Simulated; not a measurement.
# CaTiO3 (model cell, started as cubic perovskite with Ti in the octahedra): following an unstable mode

Which phase does CaTiO3 (model cell, started as cubic perovskite with Ti in the octahedra) fall into along its unstable mode, and how much energy does it gain?

Main program and level: unnamed code; DFT LDA, scalar-relativistic, plane waves, PAW; PAW set soft_1.

## (1) Set-up

Symmetry: Pm-3m, No. 221, cubic system. The conventional cell has a = 3.804 Å, b = 3.804 Å, c = 3.804 Å, α = 90.00°, β = 90.00°, γ = 90.00°. Ca has 12 O at 2.69 Å nearest. Nearest to Ti lie 6 O at 1.90 Å. Nearest to O lie 2 Ti at 1.90 Å and 4 Ca at 2.69 Å. Farther neighbours and most contacts between anions are not listed.

## (2) Response at finite wavevector

The cell comes from relaxations at this level that are not shown. Stability and thermal properties need the whole zone. Linear response on a 4×4×4 q mesh gives force constants as far as a supercell of that size would, and the tensors from the zone-centre run are typed in so that the long-range dipole term is interpolated apart.

input.yaml

```yaml
crystal:
  lattice:
    - [3.8043919271, 0.0, 0.0]
    - [0.0, 3.8043919271, 0.0]
    - [0.0, 0.0, 3.8043919271]
  atoms:
    - { symbol: Ca, position: [0.0, 0.0, 0.0] }
    - { symbol: Ti, position: [0.5, 0.5, 0.5] }
    - { symbol: O, position: [0.5, 0.5, 0.0] }
    - { symbol: O, position: [0.5, 0.0, 0.5] }
    - { symbol: O, position: [0.0, 0.5, 0.5] }
kpoints:
  mp_grid: { grid: [8, 8, 8] }
hamiltonian:
  xc: lda
  pseudopotentials: { kind: paw, paw: { folder: soft_1 }, xc_functional: pbe }
scf:
  occupations: { method: fixed }
output:
  eigenvalues: true
phonons:
  method: dfpt
  qmesh: [4, 4, 4]
  temperatures: { t_max: 1000, t_step: 50 }
  qpath:
    path:
      - [[0.0, 0.0, 0.0], [0.0, 0.5, 0.0], [0.5, 0.5, 0.0], [0.0, 0.0, 0.0], [0.5, 0.5, 0.5], [0.0, 0.5, 0.0]]
      - [[0.5, 0.5, 0.5], [0.5, 0.5, 0.0]]
    npoints: 10
  non_analytic_term:
    high_frequency_dielectric_tensor: [[6.2836, 0.0, 0.0], [0.0, 6.2836, 0.0], [0.0, 0.0, 6.2836]]
    born_effective_charges:
      - { species: Ca, tensor: [[2.5814, 0.0, 0.0], [0.0, 2.5814, 0.0], [0.0, 0.0, 2.5814]] }
      - { species: Ti, tensor: [[7.278, 0.0, 0.0], [0.0, 7.278, 0.0], [0.0, 0.0, 7.278]] }
      - { species: O, tensor: [[-2.0488, 0.0, 0.0], [0.0, -2.0488, 0.0], [0.0, 0.0, -5.7617]] }
      - { species: O, tensor: [[-2.0488, 0.0, 0.0], [0.0, -5.7617, 0.0], [0.0, 0.0, -2.0488]] }
      - { species: O, tensor: [[-5.7617, 0.0, 0.0], [0.0, -2.0488, 0.0], [0.0, 0.0, -2.0488]] }
    source: "zone-centre run at this cell"
```

Launch:

```
> dft run input.yaml --threads 4 --pin off --max-ram 16384MiB --backend cpu --events-out ev --progress --plain --runs-dir out
```

Numbers of over 12 decimals in the logs are rounded to 6 here.

Output:

```text
Engine: dft, x86_64-unknown-linux-gnu
Pseudopotentials: kind: paw
Pseudopotential: Ca, paw, valence charge 10, recommended cutoff 420 eV (normal), soft_1/Ca.paw
Pseudopotential: Ti, paw, valence charge 12, recommended cutoff 420 eV (normal), soft_1/Ti.paw
Pseudopotential: O, paw, valence charge 6, recommended cutoff 420 eV (normal), soft_1/O.paw
Functional definition: SPW92
  exchange = slater_x
  correlation = pw_c
Crystal: 5 atoms, lattice volume = 55.062 Å³
Basis set: ecut = 420 eV, 1045 PW (Γ), exchange–correlation on 54×54×54 points (8 copies of the dense FFT grid, shifted against one another)
Bands: 25, of which v1, the nominal top of the filled ones, is band 20 counted from 1 (19 counted from 0)
Symmetry: 48 space group operations
k-points: 35 of 512
Non-local potential: Ca, projectors of the file, l = 0: 3, l = 1: 2, l = 2: 2
Non-local potential: Ti, projectors of the file, l = 0: 3, l = 1: 2, l = 2: 3, l = 3: 1
Non-local potential: O, projectors of the file, l = 0: 2, l = 1: 2, l = 2: 1
PAW form: soft (Blöchl's): semilocal exchange-correlation on the pseudo side does not see the compensation charge
PAW frozen core: Ca, regenerated for the run's functional, and the local potential with it (the file was generated under x = pbe(κ = 0.804, μ = 0.219515), c = pbe(β = 0.066725))
PAW frozen core: Ti, regenerated for the run's functional, and the local potential with it (the file was generated under x = pbe(κ = 0.804, μ = 0.219515), c = pbe(β = 0.066725))
PAW frozen core: O, regenerated for the run's functional, and the local potential with it (the file was generated under x = pbe(κ = 0.804, μ = 0.219515), c = pbe(β = 0.066725))
PAW one-centre angular grid: Ca, 110 points (default); XC on 64 Gauss nodes
PAW one-centre angular grid: Ti, 590 points (default); XC on 64 Gauss nodes
PAW one-centre angular grid: O, 110 points (default); XC on 64 Gauss nodes
Initial density: superposition of atomic densities (chi_scale 0.1, normalization cell, long waves kept (reshape's long-wave potential 0.00 eV rms))
Initial wavefunctions: pseudopotential atomic-orbital guess
Functional: x = slater, c = lda
SCF iter   1: F=—  HF=-5897.709181 eV  |F-HF|=—  |Δ(HF+E_count)|=         —  Δρ=5.63e-2  dr2=1.43e0  ethr=3.10e-3  ⟨swp⟩=4.7  Hψ=3507  notcnv=0  defer=54
preconditioner: auto → Resta (q_TF=auto, 2.587 Å⁻¹)  ε∞=5.1  [insulator: Δε(μ)=1.838 eV  Ē_g=13.564 eV  n_scr=18 (ndim 8)  ℏωp=27.4 eV  f_vac=0.000  ε∞_Penn≈5.1]
SCF iter   2: F=—  HF=-5897.389362 eV  |F-HF|=—  |Δ(HF+E_count)|=   3.20e-1  Δρ=2.76e-2  dr2=3.66e-1  ethr=3.10e-3  ⟨swp⟩=2.3  Hψ=1786  notcnv=0  defer=67
SCF iter   3: F=—  HF=-5897.331494 eV  |F-HF|=—  |Δ(HF+E_count)|=   5.79e-2  Δρ=1.29e-2  dr2=6.88e-2  ethr=9.15e-4  ⟨swp⟩=2.8  Hψ=1933  notcnv=0  defer=81
SCF iter   4: F=—  HF=-5897.322332 eV  |F-HF|=—  |Δ(HF+E_count)|=   9.16e-3  Δρ=6.20e-3  dr2=1.90e-2  ethr=1.72e-4  ⟨swp⟩=2.8  Hψ=1420  notcnv=0  defer=86
SCF iter   5: F=—  HF=-5897.319412 eV  |F-HF|=—  |Δ(HF+E_count)|=   2.92e-3  Δρ=1.76e-3  dr2=1.42e-3  ethr=4.76e-5  ⟨swp⟩=2.7  Hψ=1256  notcnv=0  defer=95
SCF iter   6: F=—  HF=-5897.319327 eV  |F-HF|=—  |Δ(HF+E_count)|=   8.57e-5  Δρ=3.82e-4  dr2=6.84e-5  ethr=3.55e-6  ⟨swp⟩=2.1  Hψ=1242  notcnv=0  defer=97
SCF iter   7: F=—  HF=-5897.319339 eV  |F-HF|=—  |Δ(HF+E_count)|=   1.21e-5  Δρ=5.79e-5  dr2=1.71e-6  ethr=1.71e-7  ⟨swp⟩=2.3  Hψ=1395  notcnv=0  defer=66
SCF iter   8: F=—  HF=-5897.319335 eV  |F-HF|=—  |Δ(HF+E_count)|=   3.33e-6  Δρ=6.47e-6  dr2=1.85e-8  ethr=4.29e-9  ⟨swp⟩=2.8  Hψ=1637  notcnv=0  defer=59
SCF iter   9: F=—  HF=-5897.319335 eV  |F-HF|=—  |Δ(HF+E_count)|=   5.31e-9  Δρ=1.09e-6  dr2=5.55e-10  ethr=4.62e-11  ⟨swp⟩=2.5  Hψ=1472  notcnv=0  defer=59
SCF iter  10: F=—  HF=-5897.319335 eV  |F-HF|=—  |Δ(HF+E_count)|=  7.64e-11  Δρ=2.09e-7  dr2=1.25e-11  ethr=1.39e-12  ⟨swp⟩=2.0  Hψ=1250  notcnv=0  defer=59
SCF iter  11: F=-5897.319335 eV  HF=-5897.319335 eV  |F-HF|=0.00e0  |Δ(HF+E_count)|=  1.82e-12  Δρ=2.21e-8  dr2=4.35e-13  ethr=1.00e-12  ⟨swp⟩=10.9  Hψ=4939  notcnv=0
SCF 1 converged in 11 iterations: F = -5897.319335 eV  dr2 = 4.35e-13
  greatest PAW one-centre occupation: 0.998 electrons in one spin orbital (limit 2), on the Ti atom at site 1 (counted from 0), in its partial waves of l = 0
NSCF: frozen V_eff on 35 k-points
NSCF: frozen V_eff on 125 k-points
DFPT response loops at q = (0, 0, 0) (fractional): preconditioner auto → none (the input reference at scf.mixing.eps_inf says where Resta's filter doesn't serve); β = 0.50; Broyden in place of MSR1
NSCF: frozen V_eff on 400 k-points
DFPT response loops at q = (0, 0, 0.25) (fractional): preconditioner auto → Resta (q_TF=auto, 2.587 Å⁻¹)  ε∞=5.6 (no band partly filled); β = 1.00, the filter's whole step (`scf.mixing.beta` (0.50) is not read by the response loops at its default; to damp them type it under 1.00, their step now; it binds the ground state too); Broyden in place of MSR1
NSCF: frozen V_eff on 250 k-points
DFPT response loops at q = (0, 0, -0.5) (fractional): mixed as the last ones told, above
NSCF: frozen V_eff on 640 k-points
DFPT response loops at q = (0, 0.25, 0.25) (fractional): mixed as the last ones told, above
NSCF: frozen V_eff on 400 k-points
DFPT response loops at q = (0, 0.25, -0.5) (fractional): mixed as the last ones told, above
NSCF: frozen V_eff on 250 k-points
DFPT response loops at q = (0, -0.5, -0.5) (fractional): mixed as the last ones told, above
NSCF: frozen V_eff on 1024 k-points
DFPT response loops at q = (0.25, 0.25, 0.25) (fractional): mixed as the last ones told, above
NSCF: frozen V_eff on 640 k-points
DFPT response loops at q = (0.25, 0.25, -0.5) (fractional): mixed as the last ones told, above
NSCF: frozen V_eff on 400 k-points
DFPT response loops at q = (0.25, -0.5, -0.5) (fractional): mixed as the last ones told, above
NSCF: frozen V_eff on 250 k-points
DFPT response loops at q = (-0.5, -0.5, -0.5) (fractional): mixed as the last ones told, above
SCF converged after 11 iterations
Free energy (F): -5897.319335 eV
Harris-Foulkes:  -5897.319335 eV  (|F-HF|=0.00e0)
Internal energy: -5897.319335 eV  (E = F + TS)
E sigma→0 (E₀):  -5897.319335 eV
Fermi energy:    9.538776 eV
--- Per-component energies (eV) ---
  E_band       = -265.887298
  E_kinetic    = 1040.391527
  E_local      = -2458.688054  (includes V_loc(G=0)·N_el)
  E_nonlocal   = 318.126515
  E_hartree    = 895.983736
  E_xc         = -456.045077
  E_vxc        = -579.125250  (∫ρ·V_xc dr)
  E_paw        = -2270.226802  (= ΣΔE_a)
  E_vpaw       = -378.561860  (= ΣTr[D̂ρ^β])
  E_aug_tail   = 0.002372  (compensation charges beyond the density's cutoff)
  E_ewald      = -2967.763434
  E_core_change = 0.899881  (= ΣΔE_core)
  E_smearing   = -0.000000  (= −TS)
  E_closure    = -0.000000  (closes the sum)
  Σ components = -5897.319335   (vs F -5897.319335, Δ=0.00e0)
--- Band table (eV; the first three rows and the last of 35) ---
  k-point 0: bands = [... 16 lower, 8.2577, 9.1219, 9.1219, 9.1219, 11.4245, 11.4245, 11.4245, 14.0640, ... 1 higher]
  k-point 1: bands = [... 16 lower, 8.1034, 8.5770, 9.0264, 9.0264, 11.4557, 11.8323, 11.8323, 14.2555, ... 1 higher]
  k-point 2: bands = [... 16 lower, 7.5827, 7.7706, 8.9087, 8.9087, 11.5337, 12.6522, 12.6522, 14.4287, ... 1 higher]
  k-point 34: bands = [... 16 lower, 5.0008, 9.5388, 9.5388, 9.5388, 14.3907, 14.3907, 14.3907, 15.3618, ... 1 higher]
--- Phonons (Γ-DFPT): 4 representative perturbations + reference (Σ response iterations 12) ---
  ASR residual: 1.626e-5 → 0.000e0 eV/Å²; symmetrization residual: 4.369e-6 eV/Å²
  ASR residual per site (eV/Å²): 2.24e-6 3.47e-6 1.63e-5 1.63e-5 1.63e-5
  Γ frequencies (cm⁻¹): -146.79 -146.79 -146.79 0.00 0.00 0.00 131.11 131.11 131.11 185.25 185.25 185.25 614.82 614.82 614.82
--- Phonons (arbitrary-q DFPT): 10 irreducible q on the 4×4×4 mesh ---
  q = [0.0000, 0.0000, 0.0000] (star 1, of the zone-centre solve; hermiticity 4.94e-7, symmetrization 3.79e-13): -146.79 -146.79 -146.79 -0.00 0.00 0.00 131.11 131.11 131.11 185.25 185.25 185.25 614.82 614.82 614.82
  q = [0.0000, 0.0000, 0.2500] (star 6, 9 solved perturbations in 1560 linear systems a pass and spin channel, the states on 200 of 512 k-point pairs; hermiticity 2.49e-7, symmetrization 5.79e-14): -100.45 -100.45 71.00 71.00 159.38 162.13 162.13 174.42 220.01 221.56 221.56 477.58 606.06 606.06 854.60
  q = [0.0000, 0.0000, -0.5000] (star 3, 9 solved perturbations in 975 linear systems a pass and spin channel, the states on 125 of 512 k-point pairs; hermiticity 1.27e-7, symmetrization 2.63e-13): 39.07 39.07 73.20 73.20 139.87 139.87 202.56 204.37 269.55 284.77 284.77 538.64 595.87 595.87 838.57
  q = [0.0000, 0.2500, 0.2500] (star 12, 9 solved perturbations in 2460 linear systems a pass and spin channel, the states on 320 of 512 k-point pairs; hermiticity 2.96e-7, symmetrization 2.59e-14): -108.23 -48.60 23.13 101.99 135.56 182.27 207.01 207.63 225.16 322.17 373.25 474.71 597.14 622.05 875.28
  q = [0.0000, 0.2500, -0.5000] (star 12, 15 solved perturbations on 200 of 512 k-point pairs; hermiticity 1.37e-7, symmetrization 6.05e-15): -117.20 45.89 60.47 60.60 134.27 194.88 210.35 240.83 282.65 389.82 394.48 525.86 586.75 614.76 870.44
  q = [0.0000, -0.5000, -0.5000] (star 3, 9 solved perturbations in 975 linear systems a pass and spin channel, the states on 125 of 512 k-point pairs; hermiticity 1.15e-7, symmetrization 3.87e-14): -209.26 -28.14 -28.14 76.69 134.96 236.81 236.81 280.38 280.38 443.09 505.46 505.46 576.08 607.05 882.65
  q = [0.2500, 0.2500, 0.2500] (star 8, 4 solved perturbations in 1376 linear systems a pass and spin channel, the states on 512 of 512 k-point pairs; hermiticity 1.84e-7, symmetrization 1.87e-13): -96.12 -94.82 -94.82 72.63 72.63 91.31 304.62 308.11 308.11 372.24 372.24 470.71 610.27 610.27 894.76
  q = [0.2500, 0.2500, -0.5000] (star 12, 9 solved perturbations in 2460 linear systems a pass and spin channel, the states on 320 of 512 k-point pairs; hermiticity 1.34e-7, symmetrization 3.19e-14): -137.82 -101.74 -81.90 67.70 72.47 98.24 304.35 322.23 381.74 385.74 410.91 511.13 597.49 604.69 895.37
  q = [0.2500, -0.5000, -0.5000] (star 6, 9 solved perturbations in 1560 linear systems a pass and spin channel, the states on 200 of 512 k-point pairs; hermiticity 1.58e-7, symmetrization 1.86e-14): -215.18 -124.36 -124.36 86.71 86.71 88.60 326.35 376.87 376.87 436.03 487.95 487.95 587.63 593.14 905.77
  q = [-0.5000, -0.5000, -0.5000] (star 1, 4 solved perturbations in 350 linear systems a pass and spin channel, the states on 125 of 512 k-point pairs; hermiticity 7.19e-8, symmetrization 3.10e-13): -221.15 -221.15 -221.15 95.35 95.35 95.35 428.94 428.94 428.94 458.18 458.18 458.18 577.70 577.70 918.26
  sum rule: each row above includes the acoustic sum rule's correction from the zone centre's row sums; it moved no ω² by more than (0.53 cm⁻¹)²
  mesh force constants: q→R imaginary residual 1.33e-18; ASR residual 1.626e-5 → 0.000e0 eV/Å²; symmetrization residual 2.487e-14 eV/Å²
  interpolated dispersion: 63 rows × 15 modes
  density of states and harmonic sums: on the 16×16×16 q-mesh, interpolated from the force constants of a 4×4×4 supercell (with the dipole–dipole term of supplied tensors)
  largest difference from the sums on the solved wave vectors: F 6.71e-3 eV, S 1.09e-5 and C_V 6.04e-6 eV/K
  zero-point energy: 0.279683 eV/cell   skipped modes (ω ≤ 0): 364, of them read as no rigid motion or as one in doubt: 361 (2.197e0 modes/cell left out, lowest -221.15 cm⁻¹)   left out of the sums: 1.46e-1 of the cell's modes: C_V's classical limit lies that fraction below 3 k_B per atom; for a crystal, a wire or a layer, F and S can be off by more, and a phonons.interpolated_qmesh denser along its periods is the remedy for the sampling
```

It took 2.9 min on 4 threads of AMD EPYC 9R45, shared host; peak memory 2 GiB.

The column dr2 measures how far the density is from self-consistency, as an energy; F and HF (Harris–Foulkes) agree once it is small.

This step gave:

| Property | Result |
| --- | --- |
| gap on the k-mesh | 1.886 eV |
| volume per atom | 11.01 Å³ |
| sum-rule residual before enforcement | 1.63e-5 eV/Å² |
| lowest frequency on the path | -221.1 cm⁻¹ |
| point group | m-3m |
| highest frequency on the path or at a solved wavevector | 918.3 cm⁻¹ |
| highest optical mode at the zone centre (no LO-TO term) | 614.8 cm⁻¹ |
| lowest optical zone-centre mode | -146.8 cm⁻¹ |
| lowest mode on the q mesh (acoustic modes at Γ apart) | -221.2 cm⁻¹ |

Frequencies (cm⁻¹) solved at each irreducible wavevector; negative means imaginary. Frequencies by wavevector, by row:

```
q in reciprocal lattice units  star  mode 1  mode 2  mode 3  mode 4  mode 13  mode 14  mode 15
                        0 0 0     1  -146.8  -146.8  -146.8       0    614.8    614.8    614.8
                     0 0 0.25     6  -100.5  -100.5      71      71    606.1    606.1    854.6
                     0 0 -0.5     3    39.1    39.1    73.2    73.2    595.9    595.9    838.6
                  0 0.25 0.25    12  -108.2   -48.6    23.1     102    597.1      622    875.3
                  0 0.25 -0.5    12  -117.2    45.9    60.5    60.6    586.8    614.8    870.4
                  0 -0.5 -0.5     3  -209.3   -28.1   -28.1    76.7    576.1      607    882.6
               0.25 0.25 0.25     8   -96.1   -94.8   -94.8    72.6    610.3    610.3    894.8
               0.25 0.25 -0.5    12  -137.8  -101.7   -81.9    67.7    597.5    604.7    895.4
               0.25 -0.5 -0.5     6  -215.2  -124.4  -124.4    86.7    587.6    593.1    905.8
               -0.5 -0.5 -0.5     1  -221.2  -221.2  -221.2    95.3    577.7    577.7    918.3
```

Interpolated from a 4×4×4 q mesh, with the LO-TO term (at Γ the limit along the path; where Γ stands inside the path, tables give the limit on arrival). The phonon branches at the labelled points (cm⁻¹):

```
    point  branch 1  branch 2  branch 3  branch 4  branch 12  branch 13  branch 14  branch 15
        Γ      -147      -147         0         0        430        615        615        859
  halfway      -100      -100        71        71        478        606        606        855
        X        39        39        73        73        539        596        596        839
  halfway      -117        46        60        61        526        587        615        870
        M      -209       -28       -28        77        506        576        607        883
  halfway      -108       -49        23       102        475        597        622        875
        Γ      -147      -147         0         0        430        615        615        859
  halfway       -96       -95       -95        73        471        610        610        895
        R      -221      -221      -221        95        458        578        578        918
  halfway      -138      -102       -82        68        511        598        605        895
        X        39        39        73        73        539        596        596        839
jump to R      -221      -221      -221        95        458        578        578        918
  halfway      -215      -124      -124        87        488        588        593        906
        M      -209       -28       -28        77        506        576        607        883
```

Symmetry leaves 10 wavevectors to solve. The lowest mode among them, the acoustic zeros apart, lies at q = (-0.5, -0.5, -0.5) and is imaginary, 221.2i cm⁻¹, so the energy falls along it.

## (3) The mode frozen in, largest atomic shift 0 Å

The mode followed lies at q = (0.25, -0.5, -0.5) with frequency 215.2i cm⁻¹, one of the unstable modes though not the softest. At small amplitude the distorted cell has space group no. 140 by a symmetry search on the positions. The undistorted cell that holds it gives the zero of energy on the same k mesh.

System of this step: CaTiO3 (model cell, started as cubic perovskite with Ti in the octahedra). It takes space group Pm-3m (No. 221, cubic). Conventional cell: a = 3.804 Å, b = 3.804 Å, c = 3.804 Å, α = 90.00°, β = 90.00°, γ = 90.00°. Nearest to Ca lie 12 O at 2.69 Å. Nearest to Ti lie 6 O at 1.90 Å. O has 2 Ti at 1.90 Å and 4 Ca at 2.69 Å nearest. Nearest to O lie 2 Ti at 1.90 Å and 4 Ca at 2.69 Å. Farther neighbours and most contacts between anions are not listed.

input.yaml

```yaml
crystal:
  lattice:
    - [0.0, -3.8043919271, -3.8043919271]
    - [0.0, -3.8043919271, 3.8043919271]
    - [-7.6087838542, -3.8043919271, 0.0]
  atoms:
    - { symbol: Ca, position: [0.75, 0.75, 0.5] }
    - { symbol: Ca, position: [0.25, 0.25, 0.5] }
    - { symbol: Ca, position: [0.5, 0.5, 0.0] }
    - { symbol: Ca, position: [0.0, 0.0, 0.0] }
    - { symbol: Ti, position: [0.375, 0.875, 0.25] }
    - { symbol: Ti, position: [0.875, 0.375, 0.25] }
    - { symbol: Ti, position: [0.125, 0.625, 0.75] }
    - { symbol: Ti, position: [0.625, 0.125, 0.75] }
    - { symbol: O, position: [0.625, 0.625, 0.25] }
    - { symbol: O, position: [0.125, 0.125, 0.25] }
    - { symbol: O, position: [0.375, 0.375, 0.75] }
    - { symbol: O, position: [0.875, 0.875, 0.75] }
    - { symbol: O, position: [0.625, 0.125, 0.25] }
    - { symbol: O, position: [0.125, 0.625, 0.25] }
    - { symbol: O, position: [0.375, 0.875, 0.75] }
    - { symbol: O, position: [0.875, 0.375, 0.75] }
    - { symbol: O, position: [0.25, 0.75, 0.5] }
    - { symbol: O, position: [0.75, 0.25, 0.5] }
    - { symbol: O, position: [0.0, 0.5, 0.0] }
    - { symbol: O, position: [0.5, 0.0, 0.0] }
kpoints:
  mp_grid: { grid: [6, 6, 6] }
hamiltonian:
  xc: lda
  pseudopotentials: { kind: paw, paw: { folder: soft_1 }, xc_functional: pbe }
scf:
  occupations: { method: gaussian, width: 0.02 }
output:
  forces: true
  stress: true
  eigenvalues: true
```

Output:

```text
[...]
Crystal: 20 atoms, lattice volume = 220.250 Å³
Basis set: ecut = 420 eV, 4281 PW (Γ)
Bands: 100, of which v1, the nominal top of the filled ones, is band 80 counted from 1 (79 counted from 0)
Symmetry: 64 space group operations
[...]
k-points: 30 of 216
[...]
k-point 0: bands = [... 76 lower, 9.1218, 9.1219, 9.4837, 9.4837, 11.4245, 11.4245, 11.4245, 11.6518, ... 9 higher]
  k-point 1: bands = [... 76 lower, 9.1745, 9.1745, 9.4569, 9.5110, 11.4387, 11.6193, 11.6193, 11.6354, ... 9 higher]
  k-point 2: bands = [... 76 lower, 9.4371, 9.4449, 9.4449, 9.5312, 11.4781, 11.5915, 12.0894, 12.0894, ... 9 higher]
  k-point 29: bands = [... 76 lower, 8.6096, 8.7066, 9.1593, 9.3656, 11.8198, 12.2359, 13.2183, 13.5531, ... 9 higher]
[key lines of the parts left out:]
SCF converged after 8 iterations
Free energy (F): -23589.277021 eV
Fermi energy:    10.481652 eV
P = ⅓ Tr σ = -0.0037 GPa (-0.037 kbar)
```

Wall time 4.4 s (4 threads); peak memory 1.1 GiB.

This step gave:

```
pressure                         : -0.003652 GPa
energy from the undistorted cell : 0 meV/atom
```

At this level the gap is 1.89 eV on the k-mesh of the self-consistent run, which can miss the band edges.

(Part 1 of 3 ends here.)

[Logs are printed without paths, hosts, clocks, repeated set-up lines and the standing remarks that a program may print on its own settings, such as how far it seeks lower states.]

[Hosts, paths, dates, database ids (printed as entryN), source tags and the programs' standing remarks are cut or masked in the printed files.]
